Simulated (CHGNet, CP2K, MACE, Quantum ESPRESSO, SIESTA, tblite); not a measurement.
# Bulk modulus two ways: random rock-salt alloy of NbC and TiC (64 atoms), QE, PBE

The cell holds 64 atoms (28 Ti, 32 C and 4 Nb). Recipe: rock-salt NbC, 2 x 2 x 2 conventional cells, 28 of 32 Nb sites given to Ti at random (x = 0.875), lattice by Vegard's rule (a = 4.346 Å); not relaxed, displaced by a Gaussian of 0.02 Å. Then the atoms were relaxed with MACE MPA-0 medium in the fixed cell.

Calculated with Quantum ESPRESSO 7.5: PBE; plane waves, SSSP efficiency, 60/480 Ry; k-points Γ. The cell is scaled evenly by ±3 % in volume, with fractional positions held.

```
volume (Å³/atom)  energy less the middle row's (meV/atom)  pressure (GPa)
          9.9516                                    8.137           8.355
          10.259                                    0.000           0.052
          10.567                                    6.823          -7.164
```

Task: Find the bulk modulus at the middle volume from the pressures and from the energies, and check the printed pressure against the slope of the energy (1 meV/Å³ = 0.16022 GPa).

Worked:

The step is h = 0.3078 Å³. From pressures: B = −V dP/dV = 10.259 × (8.355 − (-7.164)) / (2 × 0.3078) = 259 GPa.

From energies: B = V d²E/dV² = 10.259 × (8.137 + (6.823)) / 0.3078² = 1620 meV/Å³ = 260 GPa.

Slope: P = −dE/dV = −(6.823 − (8.137)) / (2 × 0.3078) = 2.14 meV/Å³ = 0.34 GPa, against 0.05 GPa printed.

The two moduli agree within 0 %.

A central difference over ±3 % overstates P by about B(1 + B′)(0.03)²/6, some 0.19 GPa for B′ = 4. A stress printed at a finite cutoff holds the number of plane waves fixed and tends to come out low, which is the sign found here.

Limits: three points, a static cell at zero temperature, the cell shape held.

Wall times in the study that this comes from, which may hold more runs than are used here (Ti7NbC8, 64 atoms), on shared hosts:

| program | run | level | k-mesh | hardware | runs | wall time |
| --- | --- | --- | --- | --- | --- | --- |
| Quantum ESPRESSO's pw.x | SCF | PBE | 1×1×1 | 2 MPI ranks of Arm Neoverse V1 | 3 | 5.7 to 5.8 min each |

[Logs are printed without paths, hosts, clocks, repeated set-up lines and the standing remarks that a program may print on its own settings, such as how far it seeks lower states.]

[Hosts, paths, dates, database ids (printed as entryN), source tags and the programs' standing remarks are cut or masked in the printed files.]
